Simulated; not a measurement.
# The potential step between two gates: 2H-WS2 3 layers, 2H (AA')

Two oppositely charged gates put a neutral stack in a displacement field D. The voltage between them is D/ε₀ times an electrical distance, shorter than the real one because the stack screens.

How it was computed: unnamed code, plane waves with PAW datasets (the program's set soft_1), PBE-D3(BJ); isolated slab, charged sheets 5 Å from the outer atoms behind model barriers, atoms held. Voltages count from the uncharged case.

```tsv
run	D/ε₀ (V/nm)	step in an electron's potential, upper less lower gate (eV)
run 1	−1.810	−1.796
run 2	0.000	0.000
run 3	0.905	0.898
run 4	1.810	1.796
run 5	2.714	2.694
run 6	3.619	?
```

Q: Estimate the withheld value from the rows shown.

A least-squares line through the 5 rows shown has slope 0.9924 and intercept 0.0001; no row lies more than 0.001 eV off it. The size of the slope, 0.992 nm, is the electrical distance; the sheets are 2.531 nm apart, and screening reaches beyond the outer atoms. At 3.619 it gives 0.9924 × 3.619 + 0.0001 = 3.592 eV, beyond the rows fitted. Rounding and scatter of the rows alone allow about ±0.001 eV there.

The run itself gives 3.591 eV: a miss of −0.001 eV, or 0.0 % of the value. Screening stays linear to within 1 % over this range.

**Limits.** The gates are model sheets, not atoms. Spin-orbit coupling is left out, which changes the bands of elements this heavy.

Measured cost of this study's runs, whether or not they are used above (PBE-D3(BJ), WS2, 9 atoms, cutoff 420 eV), all on 4 threads of Intel Xeon 6975P-C (Granite Rapids), shared host:

| run | k-mesh | runs | wall time |
| --- | --- | --- | --- |
| cell relaxation | 12×12×1 | 1 | 63 s |
| SCF, bands and DOS | 30×30×1 | 3 | 59 to 71 s each |
| SCF and bands | 30×30×1 | 3 | 65 to 67 s each |

[Logs are printed without paths, hosts, clocks, repeated set-up lines and the standing remarks that a program may print on its own settings, such as how far it seeks lower states.]
